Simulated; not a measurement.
Records of electronic-structure calculations.

```json
{"subject": "Simulated STM of Pd(511)", "lattice_ang": [[2.7506, 0.0, 0.0], [-1.3753, 7.1464, 0.0], [0.0, 0.0, 24.4863]], "atoms": [["Pd", 0.5556, 0.1111, 0.3471], ["Pd", 0.7407, 0.4815, 0.3777], ["Pd", 0.9259, 0.8519, 0.4083], ["Pd", 0.1112, 0.2227, 0.4393], ["Pd", 0.298, 0.5952, 0.4693], ["Pd", 0.4842, 0.9675, 0.5016], ["Pd", 0.6675, 0.3342, 0.5314], ["Pd", 0.8544, 0.7067, 0.5603], ["Pd", 0.043, 0.0843, 0.5963], ["Pd", 0.2252, 0.4486, 0.6233], ["Pd", 0.4075, 0.8129, 0.6509]], "method": "plane-wave DFT, PBE-D3(BJ), built-in PAW; Tersoff-Hamann images (and 3 further levels or steps)", "program": "unnamed code", "settings_of_one_run": "cutoff 420 eV, 22×8×1 k-mesh, Fermi-Dirac occupations, smearing width 0.05 eV, surface Pd(511), biases (-0.2, -0.7, -1.5, 0.2, 0.7, 1.5) V, heights (3, 5) Å", "cost": "6 runs, 24 min in all on 4 threads of AMD EPYC 7R43, shared host (the runs of this entry)", "notes": "The program’s warnings: xc potential rough in thin density. The in-plane cell was held at the value typed in, not relaxed. Spin-orbit coupling is left out, which matters for the bands of elements this heavy.", "results": {"work_function": "5.01 eV", "filled_states_sample_bias_minus_0p2_v_setpoint_the_mean_density_at_3_a": "corrugation 1.0 Å, highest over Pd", "filled_states_sample_bias_minus_0p2_v_setpoint_the_mean_density_at_5_a": "corrugation 0.65 Å, highest over Pd", "filled_states_sample_bias_minus_0p7_v_setpoint_the_mean_density_at_3_a": "corrugation 0.92 Å, highest over Pd", "filled_states_sample_bias_minus_0p7_v_setpoint_the_mean_density_at_5_a": "corrugation 0.55 Å, highest over Pd", "filled_states_sample_bias_minus_1p5_v_setpoint_the_mean_density_at_3_a": "corrugation 0.92 Å, highest over Pd", "filled_states_sample_bias_minus_1p5_v_setpoint_the_mean_density_at_5_a": "corrugation 0.56 Å, highest over Pd", "empty_states_sample_bias_plus_0p2_v_setpoint_the_mean_density_at_3_a": "corrugation 0.91 Å, highest over Pd", "empty_states_sample_bias_plus_0p2_v_setpoint_the_mean_density_at_5_a": "corrugation 0.59 Å, highest over Pd", "empty_states_sample_bias_plus_0p7_v_setpoint_the_mean_density_at_3_a": "corrugation 0.90 Å, highest over Pd", "empty_states_sample_bias_plus_0p7_v_setpoint_the_mean_density_at_5_a": "corrugation 0.61 Å, highest over Pd", "empty_states_sample_bias_plus_1p5_v_setpoint_the_mean_density_at_3_a": "corrugation 0.88 Å, highest over Pd", "empty_states_sample_bias_plus_1p5_v_setpoint_the_mean_density_at_5_a": "corrugation 0.52 Å, highest over Pd"}}
```

[Logs are printed without paths, hosts, clocks, repeated set-up lines and the standing remarks that a program may print on its own settings, such as how far it seeks lower states.]

[Hosts, paths, dates, database ids (printed as entryN), source tags and the programs' standing remarks are cut or masked in the printed files.]
